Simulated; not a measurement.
# AlB2/SiC/AlB2 under bias, part 3 of 3

Aim: the current through AlB2/SiC/AlB2 at finite bias, with the potential solved under that bias. Both electrodes are AlB2 AlB2(0001); the barrier is SiC zinc blende(111) (whole bilayers). In the first transport cell, after relaxation, the nearest pair of electrode and barrier is B–Si at 2.82 Å, along the normal, too long for a bond, at the lower face and B–Si at 2.72 Å, at a slant, too long for a bond, at the upper one. A gap without bonds adds to the barrier. All share a net of side 3.01 Å, which strains the lower electrode by +0.0 % and the barrier by -2.8 %, against typed lattice constants near PBE's.

PBE DFT, plane waves, PAW files (the session's first sound run).

So far. Step 2 (Relaxing the interfaces): The largest force component on a free atom ends at 0.024 eV/Å. At one or more of this run's solves the program warned of density in the dipole ramp over its bound, where dipole, forces and levels can be off. Step 3 (Current under bias): All 5 points reached self-consistency. On every other mesh point the currents change by up to 4 %. The leads' potential repeats within 51 meV, on the large side, so longer leads could move the currents.

### 4. T(E) of the junction

This step: PBE DFT, plane waves, PAW files; ballistic transmission by layer matching between semi-infinite leads.

The relaxed core is set between ideal electrode layers (this cell holds 6 atomic planes between the electrodes; where that differs from the relaxed slab, whole periods were copied in or cut out without a new relaxation), which the solver continues as semi-infinite leads. A wide energy window on a coarse mesh (18×18) shows where the Fermi level lies against the barrier's bands; the projected density of states shows how far the metals' states reach in.

The input, input.yaml:

```yaml
crystal:
  lattice:
    - [3.01, 0.0, 0.0]
    - [-1.505, 2.6067364654, 0.0]
    - [0.0, 0.0, 69.8234690238]
  atoms:
    - { symbol: B, position: [0.33333333, 0.66666667, 0.1002528247] }
    - { symbol: B, position: [0.66666667, 0.33333333, 0.1002528247] }
    - { symbol: Al, position: [0.0, 0.0, 0.1237918519] }
    - { symbol: B, position: [0.33333333, 0.66666667, 0.1473308792] }
    - { symbol: B, position: [0.66666667, 0.33333333, 0.1473308792] }
    - { symbol: Al, position: [0.0, 0.0, 0.1708699064] }
    - { symbol: B, position: [0.33333333, 0.66666667, 0.1944089337] }
    - { symbol: B, position: [0.66666667, 0.33333333, 0.1944089337] }
    - { symbol: Al, position: [0.0, 0.0, 0.2179479609] }
    - { symbol: B, position: [0.33333333, 0.66666667, 0.2414869882] }
    - { symbol: B, position: [0.66666667, 0.33333333, 0.2414869882] }
    - { symbol: Al, position: [0.0, 0.0, 0.2650260154] }
    - { symbol: B, position: [0.33333333, 0.66666667, 0.2885650427] }
    - { symbol: B, position: [0.66666667, 0.33333333, 0.2885650427] }
    - { symbol: Al, position: [0.0, 0.0, 0.3121040699] }
    - { symbol: B, position: [0.33333333, 0.66666667, 0.3356430971] }
    - { symbol: B, position: [0.66666667, 0.33333333, 0.3356430971] }
    - { symbol: Al, position: [0.0, 0.0, 0.3591821244] }
    - { symbol: B, position: [0.33333333, 0.66666667, 0.3827211516] }
    - { symbol: B, position: [0.66666667, 0.33333333, 0.3827211516] }
    - { symbol: Al, position: [0.0, 0.0, 0.4062601789] }
    - { symbol: B, position: [0.33333333, 0.66666667, 0.4271261403] }
    - { symbol: B, position: [0.66666667, 0.33333333, 0.4273793195] }
    - { symbol: C, position: [0.0, 0.0, 0.4607506454] }
    - { symbol: Si, position: [0.33333333, 0.66666667, 0.4675049883] }
    - { symbol: C, position: [0.33333333, 0.66666667, 0.495348468] }
    - { symbol: Si, position: [0.66666667, 0.33333333, 0.5043425999] }
    - { symbol: C, position: [0.66666667, 0.33333333, 0.5316778595] }
    - { symbol: Si, position: [0.0, 0.0, 0.5413971537] }
    - { symbol: B, position: [0.33333333, 0.66666667, 0.571329025] }
    - { symbol: B, position: [0.66666667, 0.33333333, 0.5721549118] }
    - { symbol: Al, position: [0.0, 0.0, 0.5937398211] }
    - { symbol: B, position: [0.33333333, 0.66666667, 0.6172788484] }
    - { symbol: B, position: [0.66666667, 0.33333333, 0.6172788484] }
    - { symbol: Al, position: [0.0, 0.0, 0.6408178756] }
    - { symbol: B, position: [0.33333333, 0.66666667, 0.6643569029] }
    - { symbol: B, position: [0.66666667, 0.33333333, 0.6643569029] }
    - { symbol: Al, position: [0.0, 0.0, 0.6878959301] }
    - { symbol: B, position: [0.33333333, 0.66666667, 0.7114349573] }
    - { symbol: B, position: [0.66666667, 0.33333333, 0.7114349573] }
    - { symbol: Al, position: [0.0, 0.0, 0.7349739846] }
    - { symbol: B, position: [0.33333333, 0.66666667, 0.7585130118] }
    - { symbol: B, position: [0.66666667, 0.33333333, 0.7585130118] }
    - { symbol: Al, position: [0.0, 0.0, 0.7820520391] }
    - { symbol: B, position: [0.33333333, 0.66666667, 0.8055910663] }
    - { symbol: B, position: [0.66666667, 0.33333333, 0.8055910663] }
    - { symbol: Al, position: [0.0, 0.0, 0.8291300936] }
    - { symbol: B, position: [0.33333333, 0.66666667, 0.8526691208] }
    - { symbol: B, position: [0.66666667, 0.33333333, 0.8526691208] }
    - { symbol: Al, position: [0.0, 0.0, 0.8762081481] }
    - { symbol: B, position: [0.33333333, 0.66666667, 0.8997471753] }
    - { symbol: B, position: [0.66666667, 0.33333333, 0.8997471753] }
kpoints:
  mp_grid: { grid: [12, 12, 1] }
scf:
  occupations: { method: fermi_dirac, width: 0.1 }
  max_iter: 150
hamiltonian:
  xc: pbe
output:
  transmission:
    kmesh: [18, 18]
    e_range: [-3, 3]
    de: 0.1
    leads: [[9, 12], [40, 43]]
  dos: { projected: true, e_range: [-6, 5], de: 0.05 }
  write_potential: true
  write_density: true
  volumetric_format: npy
```

Command:

```bash
dft run input.yaml --threads 4 --pin off --max-ram 16384MiB --backend cpu --events-out ev --progress --plain --runs-dir out
```

Numbers of over 12 decimals in the logs are rounded to 6 here.

The program printed:

```text
[...]
Crystal: 52 atoms, lattice volume = 547.854 Å³
Basis set: ecut = 420 eV, 10337 PW (Γ)
Bands: 133, of which v1, the nominal top of the filled ones, is band 81 counted from 1 (80 counted from 0)
Symmetry: 6 space group operations
[...]
k-points: 19 of 144 (time reversal used)
[...]
SCF iter   1: F=—  HF=-15172.018561 eV  |F-HF|=—  |Δ(HF+E_count)|=         —  Δρ=6.68e-3  dr2=3.56e1  ethr=1.77e-3  ⟨swp⟩=8.8  Hψ=15556  notcnv=0  defer=330
[...]
SCF iter   9: F=-15171.741324 eV  HF=-15171.741324 eV  |F-HF|=5.68e-9  |Δ(HF+E_count)|=  3.40e-10  Δρ=1.24e-6  dr2=9.65e-9  ethr=6.17e-11  ⟨swp⟩=20.5  Hψ=15196  notcnv=0
SCF 1 converged in 9 iterations: F = -15171.741324 eV  dr2 = 9.65e-9
[...]
transmission: 210 of 2072 steps passed
transmission: 418 of 2072 steps passed
[...]
transmission: 2072 of 2072 steps passed
[...]
SCF converged after 9 iterations
Free energy (F): -15171.741324 eV
[...]
Internal energy: -15171.460951 eV  (E = F + TS)
E sigma→0 (E₀):  -15171.601138 eV
Entropy (-TS):   -0.280373 eV (-5.392 meV/atom)
Fermi energy:    8.159177 eV
[...]
--- Band table (eV; the first three rows and the last of 19) ---
  k-point 0: bands = [... 77 lower, 9.0744, 9.3008, 9.6079, 10.6202, 11.1263, 11.6249, 11.6249, 11.6269, ... 48 higher]
  k-point 1: bands = [... 77 lower, 8.7558, 9.3927, 9.6971, 10.6815, 11.1800, 11.5194, 11.5222, 11.6655, ... 48 higher]
  k-point 2: bands = [... 77 lower, 8.7080, 9.6645, 9.9698, 10.8039, 11.0424, 11.0508, 11.1392, 11.1573, ... 48 higher]
  k-point 18: bands = [... 77 lower, 6.7312, 6.7568, 6.7968, 6.8047, 7.0913, 7.3047, 7.4727, 7.5780, ... 48 higher]
--- Transmission ---
  basis      : 61 plane waves across, 56 finite elements along
  points     : 37, standing for a mesh of 18 x 18
  energies   : 61 from -3.000000 to 3.000000 eV about the Fermi level, 0.100000 eV apart; the leads are filled to 0.000000 eV, and channels, transmission and decay are at 0.000000 eV
  crystal 0  : Al1B2, at the sites [9, 12], period 3.2872 Å, over 23.01 Å; its Hamiltonian steps by up to 103.7 meV: too much for a lead, lay more layers or, if its atoms are ordered, name the step of that order
    offset         : up to 0.0000 Å between an atom of the period and one for which it stands
    channels       : 1.067901e0 a spin
    conductance    : none, the energies end too early or step too widely for 300 K: set another output.transmission.e_range or a lower de, or, where they end at an eighth of basis.ecutwfc, a higher one
    slowest decay  : 0.0384 /Å at (0.2222, 0.0000)
[...]
channels       : 1.067901e0 a spin
[...]
slowest decay  : 0.0358 /Å at (0.2222, 0.0000)
  junction   : crystal 0 to crystal 1, 18.26 to 51.07 Å
    transmission   : 1.745853e-1 a spin
[...]
```

Run time: 2.9 min. Hardware: 4 threads of Arm Neoverse V1, shared host; peak memory 2.7 GiB.

Numbers from this step:

- level to which the leads are filled: 0 eV from the Fermi level
- transmission at the Fermi level (a spin, zone mean): 0.1746
- channels of the lower lead: 1.068
- channels of the upper lead: 1.068
- potential step in the lower lead: 103.7 meV
- potential step in the upper lead: 75.5 meV

One spin. The transmission, zone mean by energy, zero at the Fermi level:

energy (eV), transmission, zone mean and a bar:
```
    -3.00      0.138 ##################
    -2.80      0.120 ###############
    -2.70      0.126 ################
    -2.50      0.054 #####
    -2.40      0.043 ####
    -2.20      0.061 ######
    -2.00      0.054 #####
    -1.90      0.096 ############
    -1.70      0.082 ##########
    -1.50      0.136 #################
    -1.40      0.104 #############
    -1.20      0.096 ############
    -1.10      0.116 ###############
    -1.00      0.161 #####################
    -0.90      0.160 #####################
    -0.70      0.079 #########
    -0.60      0.058 ######
    -0.40      0.067 #######
    -0.20      0.117 ###############
    -0.10      0.133 #################
     0.00      0.175 #######################
     0.10      0.208 ############################
     0.20      0.221 ##############################
     0.40      0.072 ########
     0.60      0.052 #####
     0.70      0.038 ###
     0.90      0.028 ##
     1.10      0.027 #
     1.20      0.023 #
     1.40      0.018 
     1.50      0.017 
     1.70      0.018 
     1.90      0.019 
     2.00      0.031 ##
     2.20      0.076 #########
     2.40      0.084 ##########
     2.50      0.048 #####
     2.70      0.087 ##########
     2.80      0.117 ###############
     2.90      0.125 ################
     3.00      0.087 ##########
```

One spin. Open channels, zone mean against energy, zero at the Fermi level:

| energy (eV) | lower lead | upper lead |
| --- | --- | --- |
| -3.00 | 1.12 | 1.12 |
| -2.80 | 1.10 | 1.10 |
| -2.70 | 1.10 | 1.10 |
| -2.50 | 1.09 | 1.09 |
| -2.40 | 1.03 | 1.03 |
| -2.20 | 1.01 | 1.01 |
| -2.00 | 0.957 | 0.957 |
| -1.90 | 0.975 | 0.975 |
| -1.70 | 0.920 | 0.920 |
| -1.50 | 0.840 | 0.840 |
| -1.40 | 0.812 | 0.812 |
| -1.20 | 0.886 | 0.886 |
| -1.10 | 0.830 | 0.830 |
| -0.90 | 0.787 | 0.787 |
| -0.70 | 0.772 | 0.809 |
| -0.60 | 0.809 | 0.809 |
| -0.40 | 0.901 | 0.901 |
| -0.20 | 0.957 | 0.957 |
| -0.10 | 1.03 | 1.03 |
| 0.00 | 1.07 | 1.07 |
| 0.10 | 1.09 | 1.09 |
| 0.20 | 1.09 | 1.09 |
| 0.40 | 1.19 | 1.19 |
| 0.60 | 1.26 | 1.26 |
| 0.70 | 1.30 | 1.30 |
| 0.90 | 1.39 | 1.39 |
| 1.10 | 1.42 | 1.42 |
| 1.20 | 1.34 | 1.34 |
| 1.40 | 1.39 | 1.43 |
| 1.50 | 1.37 | 1.37 |
| 1.70 | 1.28 | 1.28 |
| 1.90 | 1.57 | 1.5 |
| 2.00 | 1.43 | 1.43 |
| 2.20 | 1.30 | 1.30 |
| 2.40 | 1.5 | 1.5 |
| 2.50 | 1.59 | 1.59 |
| 2.70 | 1.61 | 1.61 |
| 2.80 | 1.87 | 1.87 |
| 3.00 | 1.70 | 1.70 |

Transmission over k1 and k2. At 0.0000 eV from the Fermi level.

Ten even steps from '_' (0.000) to '@' (0.768):
```
==**==__________==**==::@@______@@::
**==--::________::--==**@@........@@
____::::__________::::______..::..__
______________________________....__
____________......______________..__
__________..==++++==..__________@@@@
**________..++******++..________**::
====::____..++********++..____::====
--**--::____==**********==____::--**
======::____..++********++..____::==
**::**________..++******++..________
__@@@@__________..==++++==..________
____..______________......__________
____....____________________________
____..::..______::::__________::::__
**@@........@@**==--::________::--==
==::@@______@@::==**==__________==**
--==**________**==--==**________**==
```
Columns: k1 (b1) from -0.5 to 0.444; rows upwards: k2 (b2) from -0.5 to 0.444.

Open channels of the lower lead over k1 and k2. At 0.0000 eV from the Fermi level.

Ten even steps from '0' (0.00) to '9' (3.00):
```
333333333333366633
333333333333366663
333333333333366966
633330000333366666
633300333003336666
333303333330333333
333303333333033333
333303333333303333
333330333333303333
333330333333330333
333333033333330333
333333303333330333
666663330033300333
666666333300003333
366966333333333333
336666333333333333
333666333333333333
333366333333366333
```
Columns: k1 (b1) from -0.5 to 0.444; rows upwards: k2 (b2) from -0.5 to 0.444.

Projected DOS an atom over height of the atomic layer and energy from the Fermi level. Layers: B2 Al B2 Al B2 Al B2 Al B2 Al B2 Al B2 Al B2 C Si C Si C Si B2 Al B2 Al B2 Al B2 Al B2 Al B2 Al B2 Al B2; projections on atoms miss part of the total, and the computed bands can run out at the top of the range; a column is the mean of 3 neighbouring layers, the last of those left over.

Ten even steps from '_' (0.041 states/eV) to '@' (0.586 states/eV), each cell a mean:
```
==++==++==::====++==++--
++++==++++::--++++==++++
++**++**++..--++****##++
--**++**--__--==##++**--
--**++**--__----**++**--
::------::__::::------::
::--::--..__....--::--..
__::..::____....--::::__
..::::::........::::::..
::....::::++....::..::::
--......::::__........--
--........--__::......--
--......::**..::......--
++..::..==%%==--..::..++
++::--::==%%**==::--::++
--::--::==##**==::--::--
==--==--==@@##==--==--==
==--==--==@@**==--==--==
====**==++##**++==**====
----++----**++==--++----
----==----++++==--==----
--::==::--++==--::==::--
```
Columns: height of the atomic layer (Å) from 8.64 to 61.2 (not evenly spaced); rows upwards: energy from the Fermi level (eV) from -6 to 5.

At the Fermi level the transmission is 0.17, as a zone mean for one spin on this coarse mesh. At the Fermi level the layers of this cell's barrier hold from 0.042 to 0.94 states an eV and atom. In the worse lead the potential repeats within 104 meV, which the program flags as too much for a lead, so G carries that doubt.

### 5. A repeat with changed settings

This step: PBE DFT, plane waves, PAW files; current against voltage, self-consistent between two reservoirs; changed: output.current_voltage.n_extra_bands = 1.

The setting was drawn as a possible misstep, on purpose. Where the input is shown as a difference, that is against the step before, not the twin.

Edit input.yaml of step 4 so:

```diff
@@ -66,8 +66,8 @@
 output:
-  transmission:
-    kmesh: [18, 18]
-    e_range: [-3, 3]
-    de: 0.1
+  current_voltage:
+    bias: [0.5, 0.8, -0.5, -0.8]
+    kmesh: [24, 24]
     leads: [[9, 12], [40, 43]]
-  dos: { projected: true, e_range: [-6, 5], de: 0.05 }
+    electrode_ends: [22, 29]
+    n_extra_bands: 1
   write_potential: true
```

The program printed:

```text
Error: invalid value for `output.current_voltage.n_extra_bands`: gives 82 bands, and more than the SCF's 133 are needed: raise it to 53 or more
```

Wall time 0.05 s (4 threads); peak memory 0.077 GiB.

The input was rejected at the start.

The program's message: “Error: invalid value for `output.current_voltage.n_extra_bands`: gives 82 bands, and more than the SCF's 133 are needed: raise it to 53 or more”

The change that led to it: output.current_voltage.n_extra_bands = 1.

### 6. Results

| Item | Value |
| --- | --- |
| conductance at zero bias | 1.7e14 S/m² |
| current density at -0.8 V | -5.6e13 A/m² |
| current density at -0.5 V | -5.6e13 A/m² |
| current density at +0.5 V | 6.7e13 A/m² |
| current density at +0.8 V | 9.1e13 A/m² |

What this shows: At 0.8 V the junction carries 9.1e13 A/m². Against the linear law (zero-bias conductance times bias) the currents are 0.42 (-0.8 V), 0.67 (-0.5 V), 0.81 (+0.5 V) and 0.69 (+0.8 V) times as large. A transmission of 0.17 across 10 Å is too high for tunnelling deep in a gap, so the spacer works as a low barrier at best. The forward current is 1.2 times the reverse one at ±0.5 V and 1.6 times the reverse one at ±0.8 V. On every other mesh point the current differs by up to 3.8 %, and the leads' misfit reaches 51 meV; ratios near 1 within such errors aren't resolved. Between 86 and 92 % of the bias drops across the junction. No spin-orbit coupling, phonons, disorder or image charges enter; the interfaces are ordered, one cell wide and lattice-matched by strain. Semilocal gaps are too small, which can bring a band edge of the barrier nearer to the Fermi level than it is.

[Logs are printed without paths, hosts, clocks, repeated set-up lines and the standing remarks that a program may print on its own settings, such as how far it seeks lower states.]

[Hosts, paths, dates, database ids (printed as entryN), source tags and the programs' standing remarks are cut or masked in the printed files.]
